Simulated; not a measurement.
# Scatterers in a linear Hg chain, part 3 of 4

Which defect blocks the current most, and in which spin?

DFT PBE, plane waves, PAW; relaxation of a chain's period (the session's first sound run).

So far. Step 3 (The perfect wire): At the computed energy nearest the Fermi level there are 0 channels a spin, and the thermal average gives 5.3e-27 G₀; the gap is 3.23 eV. Step 4 (Relaxation of the scattering region): The largest force component on a free atom ends at 0.007 eV/Å, under the limit of 0.03. The first H ends nearest to H at 0.76 Å. 4 atoms of the wire itself, hydrogen apart, moved by over 0.45 Å, up to 0.72 Å.

### 5. Transmission, 15 atoms, defect HH set into the chain

This step: DFT PBE, plane waves, PAW; transmission of a junction in a chain.

The cell is now read as a scatterer between two semi-infinite leads, named by two sites one period apart. The scattering states in its self-consistent potential are matched to the leads' states at each energy. One point across is taken, as for a wire in vacuum.

Input file input.yaml:

```yaml
crystal:
  lattice:
    - [7.5, 0.0, 0.0]
    - [0.0, 7.5, 0.0]
    - [0.0, 0.0, 47.4653085135]
  atoms:
    - { symbol: Hg, position: [0.5, 0.5, 0.0] }
    - { symbol: Hg, position: [0.5, 0.5, 0.074505441] }
    - { symbol: Hg, position: [0.5, 0.5, 0.149010882] }
    - { symbol: Hg, position: [0.5, 0.5, 0.223516322] }
    - { symbol: Hg, position: [0.5, 0.5, 0.2928402038] }
    - { symbol: Hg, position: [0.5, 0.5, 0.3621213793] }
    - { symbol: Hg, position: [0.5, 0.5, 0.4319326147] }
    - { symbol: Hg, position: [0.5, 0.5, 0.5672419117] }
    - { symbol: Hg, position: [0.5, 0.5, 0.6372755611] }
    - { symbol: Hg, position: [0.5, 0.5, 0.7068392863] }
    - { symbol: Hg, position: [0.5, 0.5, 0.776483678] }
    - { symbol: Hg, position: [0.5, 0.5, 0.850989118] }
    - { symbol: Hg, position: [0.5, 0.5, 0.925494559] }
    - { symbol: H, position: [0.5, 0.5, 0.4915400543] }
    - { symbol: H, position: [0.5, 0.5, 0.5074583968] }
kpoints:
  mp_grid: { grid: [1, 1, 3] }
scf:
  occupations: { method: fermi_dirac, width: 0.05 }
hamiltonian:
  xc: pbe
output:
  transmission:
    e_range: [-2, 2]
    de: 0.035
    kmesh: [1, 1]
    reduced_basis: true
    leads: [[12, 0]]
  dos: { projected: true, e_range: [-4, 3] }
  write_potential: true
  write_density: true
  volumetric_format: npy
  elf: true
```

Run with:

```bash
$ dft run input.yaml --threads 4 --pin off --max-ram 8192MiB --backend cpu --events-out ev --progress --plain --runs-dir out
```

Numbers of over 12 decimals in the logs are rounded to 6 here.

Log:

```text
[...]
Crystal: 15 atoms, lattice volume = 2669.924 Å³
Basis set: ecut = 420 eV, 52207 PW (Γ)
Bands: 158, of which v1, the nominal top of the filled ones, is band 131 counted from 1 (130 counted from 0)
Symmetry: 8 space group operations
[...]
k-points: 2 of 3 (time reversal used)
[...]
SCF iter   1: F=—  HF=-179604.957151 eV  |F-HF|=—  |Δ(HF+E_count)|=         —  Δρ=4.65e-4  dr2=1.22e-2  ethr=1.77e-3  ⟨swp⟩=14.0  Hψ=1660  notcnv=0  defer=2
[...]
SCF iter   7: F=-179604.963907 eV  HF=-179604.963907 eV  |F-HF|=2.12e-9  |Δ(HF+E_count)|=   7.40e-8  Δρ=8.14e-7  dr2=1.76e-8  ethr=3.82e-11  ⟨swp⟩=18.5  Hψ=1744  notcnv=0
SCF 1 converged in 7 iterations: F = -179604.963907 eV  dr2 = 1.76e-8
[...]
transmission: 60 of 360 steps passed
transmission: 120 of 360 steps passed
[...]
transmission: 360 of 360 steps passed
WARN: The output density's exchange-correlation potential varies sharply where the density is thin. Do not read a vacuum level from v_tot or v_xc, or from such a field of the output density. On a cell that repeats whose density bears no net charge and no dipole along the vacuum's axis use v_es (v_loc + v_h of the components); under efield.dipole_correction with no amplitude use v_es + v_field, which holds any externa [...]
Second SCF, for the conductance: iteration 1, dr2 2.797e-8 eV
Second SCF, for the conductance: iteration 2, dr2 1.170e-8 eV
Second SCF, for the conductance: iteration 3, dr2 2.375e-9 eV
transmission: 60 of 360 steps passed
transmission: 120 of 360 steps passed
[...]
transmission: 360 of 360 steps passed
SCF converged after 7 iterations
Free energy (F): -179604.963907 eV
[...]
Internal energy: -179604.963907 eV  (E = F + TS)
E sigma→0 (E₀):  -179604.963907 eV
Fermi energy:    -1.741996 eV
[...]
--- Band table (eV) ---
  k-point 0: bands = [... 127 lower, -4.1300, -3.7291, -3.4220, -3.2880, -0.2087, 0.0904, 0.4072, 0.4452, ... 23 higher]
  k-point 1: bands = [... 127 lower, -4.0902, -3.7596, -3.3852, -3.3105, -0.1745, 0.0015, 0.4466, 0.4466, ... 23 higher]
--- Transmission ---
  basis      : 497 plane waves across, 60 finite elements along
  points     : 1, standing for a mesh of 1 x 1
[...]
crystal 0  : Hg1, at the sites [12, 0], period 3.5364 Å, over 24.75 Å; its Hamiltonian steps by up to 1.9 meV
[...]
filled         : 53.4 meV over the level at which it is neutral
    channels       : 0.000000e0 a spin
[...]
slowest decay  : 0.1837 /Å at (0.0000, 0.0000)
  junction   : crystal 0 to crystal 0, 1.77 to 45.70 Å
    transmission   : 0.000000e0 a spin
    error estimate : 0.000000e0 a spin from the reduction of the transverse basis, at the most 3.963820e-4 at 1.535000 eV
    conductance    : 1.7056e-12 S/m² at 300 K (1.7270e-12 on every other energy)
    error estimate : 1.3 % from the energy spacing and 0.0 % from band edges of the leads and from resonances (wavevectors taken as independent; lower de), 0.3 % from the reduction of the transverse basis, 23.2 % from the steps of its leads' Hamiltonians or their offsets (lay more layers), 86.8 % from the distance to neutral
    resistance     : 2.7858e23 Ω µm² beyond half of each lead's own
```

Wall time 70 s (4 threads of AMD EPYC 9R14 (Zen 4), shared host); peak memory 4.4 GiB; 4.3 min of CPU time.

Numbers from this step:

| Quantity | Value |
| --- | --- |
| transmission at the energy nearest the Fermi level, one spin | 0 |
| step of the lead's Hamiltonian | 1.9 meV |
| slowest decay in the lead at the energy nearest the Fermi level | 0.1837 Å⁻¹ |
| conductance of the junction | 1.24e-26 G₀ |

Transmission, one spin against energy, zero at the Fermi level:

energy (eV), transmission, one spin and a bar:
```
   -2.000      0.029 #
   -1.790      0.032 ##
   -1.615      0.000 
   -1.405      0.000 
   -1.195      0.000 
   -0.985      0.000 
   -0.810      0.000 
   -0.600      0.000 
   -0.390      0.000 
   -0.215      0.000 
   -0.005      0.000 
    0.205      0.000 
    0.415      0.000 
    0.590      0.000 
    0.800      0.000 
    1.010      0.000 
    1.185      0.000 
    1.395      0.000 
    1.535      0.592 ##############################
    1.605      0.461 #######################
    1.815      0.252 #############
```

Table of open channels of the lead, one spin by energy, zero at the Fermi level:

```csv
energy (eV),"open channels of the lead, one spin"
-2.000,1
-1.895,1
-1.790,1
-1.685,1
-1.615,0
-1.510,0
-1.405,0
-1.300,0
-1.195,0
-1.090,0
-0.985,0
-0.915,0
-0.810,0
-0.705,0
-0.600,0
-0.495,0
-0.390,0
-0.285,0
-0.215,0
-0.110,0
-0.005,0
0.100,0
0.205,0
0.310,0
0.415,0
0.485,0
0.590,0
0.695,0
0.800,0
0.905,0
1.010,0
1.115,0
1.185,0
1.290,0
1.395,0
1.500,0
1.605,1
1.710,1
1.815,1
1.885,1
```

Projected DOS an atom over height of the atomic layer and energy from the Fermi level. Layers: Hg Hg Hg Hg Hg Hg Hg H H Hg Hg Hg Hg Hg Hg (hydrogen named only where alone); broadened by a Gaussian of 0.15 eV, since few k-points sample the long cell.

Values in states/eV, 22 rows by 15 columns, each cell a mean:
```
0.00 0.00 0.00 0.00 0.00 0.00 0.00 0.03 0.03 0.00 0.00 0.00 0.00 0.00 0.00
0.00 0.00 0.00 0.00 0.00 0.00 0.00 0.00 0.00 0.00 0.00 0.00 0.00 0.00 0.00
0.00 0.00 0.00 0.00 0.00 0.00 0.00 0.00 0.00 0.00 0.00 0.00 0.00 0.00 0.00
0.00 0.00 0.00 0.00 0.00 0.00 0.00 0.00 0.00 0.00 0.00 0.00 0.00 0.00 0.00
0.00 0.00 0.00 0.00 0.00 0.00 0.00 0.00 0.00 0.00 0.00 0.00 0.00 0.00 0.00
0.00 0.00 0.00 0.00 0.00 0.00 0.00 0.00 0.00 0.00 0.00 0.00 0.00 0.00 0.00
0.00 0.00 0.00 0.00 0.00 0.00 0.00 0.00 0.00 0.00 0.00 0.00 0.00 0.00 0.00
0.00 0.00 0.00 0.00 0.00 0.00 0.00 0.00 0.00 0.00 0.00 0.00 0.00 0.00 0.00
0.00 0.00 0.00 0.00 0.00 0.00 0.00 0.00 0.00 0.00 0.00 0.00 0.00 0.00 0.00
0.00 0.00 0.00 0.00 0.00 0.00 0.00 0.00 0.00 0.00 0.00 0.00 0.00 0.00 0.00
0.01 0.01 0.01 0.02 0.02 0.02 0.01 0.00 0.00 0.01 0.02 0.02 0.02 0.01 0.01
0.16 0.18 0.26 0.40 0.47 0.39 0.20 0.01 0.01 0.18 0.35 0.42 0.37 0.25 0.18
0.36 0.40 0.57 0.93 1.13 0.95 0.50 0.02 0.02 0.49 0.94 1.12 0.94 0.59 0.41
0.80 0.62 0.31 0.29 0.48 0.56 0.36 0.01 0.01 0.38 0.60 0.52 0.32 0.33 0.63
0.78 0.75 0.47 0.12 0.18 0.45 0.42 0.01 0.01 0.43 0.47 0.19 0.12 0.47 0.74
0.28 0.56 0.84 0.40 0.07 0.44 0.68 0.01 0.01 0.68 0.45 0.07 0.41 0.84 0.56
0.66 0.47 0.50 0.80 0.22 0.33 0.95 0.02 0.02 0.95 0.33 0.23 0.81 0.49 0.47
0.48 0.77 0.47 0.67 0.52 0.15 0.98 0.02 0.02 0.99 0.14 0.54 0.67 0.47 0.77
0.93 0.53 1.07 0.27 0.69 0.10 0.84 0.01 0.01 0.86 0.11 0.71 0.27 1.06 0.53
0.93 1.12 1.05 0.66 0.61 0.48 0.96 0.01 0.01 0.99 0.51 0.61 0.71 1.03 1.12
1.66 1.63 1.38 1.45 0.47 1.25 1.07 0.01 0.01 1.04 1.24 0.46 1.43 1.39 1.62
1.05 1.02 1.06 1.64 2.28 2.28 0.79 0.01 0.01 0.76 2.24 2.25 1.60 1.06 1.03
```
Columns: height of the atomic layer (Å) from 0 to 43.9 (not evenly spaced); rows upwards: energy from the Fermi level (eV) from -3.98 to 1.47.

Electrostatic potential energy in the ca plane at fractional y = 0.500, with atoms of Hg and H within 0.2 Å of it. With pseudopotentials it is smooth inside the atoms' cores, unlike the true potential.

Ten even steps from '0' (-46 eV) to '9' (2 eV), each cell a mean:
```
99999999999999999999999999999999999999999999
99999999999999999999999999999999999999999999
99999999999999999999999999999999999999999999
99999999999999999999999999999999999999999999
99999999999999999999999999999999999999999999
99999999999999999999999999999999999999999999
88999999888999999888999999999999999888999999
34799997534799998534799999999999986436899987
00379984000389984000389998787899972001699972
00169982000179982000179994020699950000489960
00279983000279983000279996354799961000589961
12589996212589996212589999999999984113799984
67899998767899998767899999999999998768999998
99999999999999999999999999999999999999999999
99999999999999999999999999999999999999999999
99999999999999999999999999999999999999999999
99999999999999999999999999999999999999999999
99999999999999999999999999999999999999999999
99999999999999999999999999999999999999999999
99999999999999999999999999999999999999999999
```
Columns run along c (16.0 Å, from fractional 0.29 to 0.63 of the cell; values clipped at the 3rd and 97th percentile), rows up along a (7.5 Å). Atoms in or near the plane, at fractional coordinates: Hg at (0.36, 0.50), Hg at (0.43, 0.50), Hg at (0.57, 0.50), H at (0.49, 0.50), H at (0.51, 0.50).

Valence density in the ca plane at fractional y = 0.500, with atoms of Hg and H within 0.2 Å of it. It is the smooth field of the valence electrons, not physical close to the nuclei.

Ten steps, logarithmic in the rise over the least value, from '0' (0 e/Å³) to '9' (16 e/Å³), each cell a mean:
```
00000000000000000000000000000000000000000000
00000000000000000000000000000000000000000000
00000000000000000000000000000000000000000000
00000000000000000000000000000000000000000000
00000000000000000000000000000000000000000000
00000000000000000000000000000000000000000000
22100001222100001222100000000000001221100001
55310013455310012455310000111000023554210123
88531125788521125788521002333100136887411136
99731126899731136899731013555310147998521147
98631125898631125898631013444210147997421137
76421114676421013676420001221100125775310125
33210012333210011333210000000000012332100012
11000000111000000111000000000000001111000001
00000000000000000000000000000000000000000000
00000000000000000000000000000000000000000000
00000000000000000000000000000000000000000000
00000000000000000000000000000000000000000000
00000000000000000000000000000000000000000000
00000000000000000000000000000000000000000000
```
Columns run along c (16.0 Å, from fractional 0.29 to 0.63 of the cell), rows up along a (7.5 Å). Atoms in or near the plane, at fractional coordinates: Hg at (0.36, 0.50), Hg at (0.43, 0.50), Hg at (0.57, 0.50), H at (0.49, 0.50), H at (0.51, 0.50).

ELF in the ca plane at fractional y = 0.500, with atoms of Hg and H within 0.2 Å of it. It is the smooth field of the valence electrons, not physical close to the nuclei.

Ten even steps from '0' (0.00 × 1e-1) to '9' (9.98 × 1e-1), each cell a mean:
```
00000000000000000011100000000000001110000000
00000000000000000011100000000000001110000000
11000000011000000111110000000000011110000000
21100001121100001122210000000000122221000001
22210001222210001233221000000000122322100012
33210012333310012333331000352000233333210023
33321023333321023333332003897200233333310123
44331123444331123444332018999610233444321233
55432134455431134455432049999921334554321234
76432134576432134576432159999931345675421234
65432134565432134565432059999931334565421234
44431133444431123444432029999810334444321234
33321123333321123333332006999400233333320133
33320013333320013333332001675100233333210123
33210012333210012333321000120000123332200012
22100001222100001222221000000000122222100001
11000000111000000112110000000000012211000001
00000000000000000011100000000000011110000000
00000000000000000011100000000000001100000000
00000000000000000012100000000000001210000000
```
Columns run along c (16.0 Å, from fractional 0.29 to 0.63 of the cell), rows up along a (7.5 Å). Atoms in or near the plane, at fractional coordinates: Hg at (0.36, 0.50), Hg at (0.43, 0.50), Hg at (0.57, 0.50), H at (0.49, 0.50), H at (0.51, 0.50).

The conductance is 1.2e-26 G₀, with 0 channels a spin open in the lead. The lead's Hamiltonian steps by 1.9 meV, which the program lets pass, though it counts in the error estimate. The largest term of the program's error estimate is 87 %.

### 6. Transmission between the leads, 13 atoms, defect one atom moved sideways, not relaxed

System of this step: linear Hg chain, one atom moved sideways, not relaxed. The cell holds 13 atoms: 13 Hg. Cell: a = 7.500 Å, b = 7.500 Å, c = 45.974 Å, α = 90.0°, β = 90.0°, γ = 90.0°. Regions: held atoms, 8 atoms (8 Hg); free atoms, 5 atoms (5 Hg). Vacuum lies along a and b. The structure's axis is c.

The transmission is computed for this geometry in the same way.

Input file input.yaml:

```yaml
crystal:
  lattice:
    - [7.5, 0.0, 0.0]
    - [0.0, 7.5, 0.0]
    - [0.0, 0.0, 45.9735085135]
  atoms:
    - { symbol: Hg, position: [0.5, 0.5, 0.0] }
    - { symbol: Hg, position: [0.5, 0.5, 0.076923077] }
    - { symbol: Hg, position: [0.5, 0.5, 0.153846154] }
    - { symbol: Hg, position: [0.5, 0.5, 0.230769231] }
    - { symbol: Hg, position: [0.5, 0.5, 0.307692308] }
    - { symbol: Hg, position: [0.5, 0.5, 0.384615385] }
    - { symbol: Hg, position: [0.553333333, 0.5, 0.461538462] }
    - { symbol: Hg, position: [0.5, 0.5, 0.538461538] }
    - { symbol: Hg, position: [0.5, 0.5, 0.615384615] }
    - { symbol: Hg, position: [0.5, 0.5, 0.692307692] }
    - { symbol: Hg, position: [0.5, 0.5, 0.769230769] }
    - { symbol: Hg, position: [0.5, 0.5, 0.846153846] }
    - { symbol: Hg, position: [0.5, 0.5, 0.923076923] }
kpoints:
  mp_grid: { grid: [1, 1, 3] }
scf:
  occupations: { method: fermi_dirac, width: 0.05 }
hamiltonian:
  xc: pbe
output:
  transmission:
    e_range: [-2, 2]
    de: 0.035
    kmesh: [1, 1]
    reduced_basis: true
    leads: [[12, 0]]
  dos: { projected: true, e_range: [-4, 3] }
  write_potential: true
  write_density: true
  volumetric_format: npy
```

Log:

```text
[...]
Crystal: 13 atoms, lattice volume = 2586.010 Å³
Basis set: ecut = 420 eV, 50617 PW (Γ)
Bands: 156, of which v1, the nominal top of the filled ones, is band 130 counted from 1 (129 counted from 0)
Symmetry: 4 space group operations
[...]
k-points: 2 of 3
[...]
SCF iter   1: F=—  HF=-179573.301784 eV  |F-HF|=—  |Δ(HF+E_count)|=         —  Δρ=3.08e-4  dr2=3.26e-3  ethr=1.77e-3  ⟨swp⟩=11.0  Hψ=1308  notcnv=0
[...]
SCF iter   7: F=-179573.314836 eV  HF=-179573.314836 eV  |F-HF|=9.60e-10  |Δ(HF+E_count)|=   4.83e-8  Δρ=3.59e-7  dr2=3.04e-9  ethr=3.85e-11  ⟨swp⟩=5.0  Hψ=859  notcnv=0
SCF 1 converged in 7 iterations: F = -179573.314836 eV  dr2 = 3.04e-9
[...]
transmission: 58 of 348 steps passed
transmission: 116 of 348 steps passed
[...]
transmission: 348 of 348 steps passed
[...]
Second SCF, for the conductance: iteration 1, dr2 4.118e-9 eV
Second SCF, for the conductance: iteration 2, dr2 1.010e-9 eV
Second SCF, for the conductance: iteration 3, dr2 2.490e-10 eV
transmission: 58 of 348 steps passed
transmission: 116 of 348 steps passed
[...]
transmission: 348 of 348 steps passed
SCF converged after 7 iterations
Free energy (F): -179573.314836 eV
[...]
Internal energy: -179573.314836 eV  (E = F + TS)
E sigma→0 (E₀):  -179573.314836 eV
Fermi energy:    -1.772275 eV
[...]
--- Band table (eV) ---
  k-point 0: bands = [... 126 lower, -3.9254, -3.9174, -3.4512, -3.4401, -0.0734, -0.0604, 0.5868, 0.5910, ... 22 higher]
  k-point 1: bands = [... 126 lower, -4.1123, -3.7373, -3.5727, -3.3752, -0.1756, 0.1358, 0.4097, 0.5999, ... 22 higher]
--- Transmission ---
  basis      : 497 plane waves across, 58 finite elements along
  points     : 1, standing for a mesh of 1 x 1
[...]
filled         : 0.1 meV over the level at which it is neutral
    channels       : 0.000000e0 a spin
[...]
slowest decay  : 0.1845 /Å at (0.0000, 0.0000)
  junction   : crystal 0 to crystal 0, -1.77 to 40.67 Å
    transmission   : 0.000000e0 a spin
[...]
conductance    : 6.5140e-13 S/m² at 300 K (6.5489e-13 on every other energy)
[...]
resistance     : 1.5077e23 Ω µm² beyond half of each lead's own
```

The job ended after 66 s (4 threads; peak memory 4.2 GiB).

Numbers from this step:

| Item | Value |
| --- | --- |
| step of the lead's Hamiltonian | 0 meV |
| slowest decay in the lead at the energy nearest the Fermi level | 0.1845 Å⁻¹ |
| conductance of the junction | 4.73e-27 G₀ |

Transmission, one spin against energy, zero at the Fermi level:

```
energy (eV)  transmission, one spin
      -2.00                   0.997
      -1.90                   0.996
      -1.79                   0.994
      -1.69                   0.989
      -1.58                       0
      -1.48                       0
      -1.37                       0
      -1.23                       0
      -1.12                       0
      -1.02                       0
      -0.92                       0
      -0.81                       0
      -0.70                       0
      -0.60                       0
      -0.49                       0
      -0.39                       0
      -0.28                       0
      -0.18                       0
      -0.07                       0
      -0.01                       0
       0.07                       0
       0.17                       0
       0.28                       0
       0.38                       0
       0.48                       0
       0.59                       0
       0.69                       0
       0.80                       0
       0.91                       0
       1.01                       0
       1.11                       0
       1.22                       0
       1.36                       0
       1.47                       0
       1.57                       0
       1.68                   0.991
       1.78                   0.995
       1.89                   0.995
       1.99                   0.995
```

[end of part 3 of 4]

[Logs are printed without paths, hosts, clocks, repeated set-up lines and the standing remarks that a program may print on its own settings, such as how far it seeks lower states.]

[Hosts, paths, dates, database ids (printed as entryN), source tags and the programs' standing remarks are cut or masked in the printed files.]
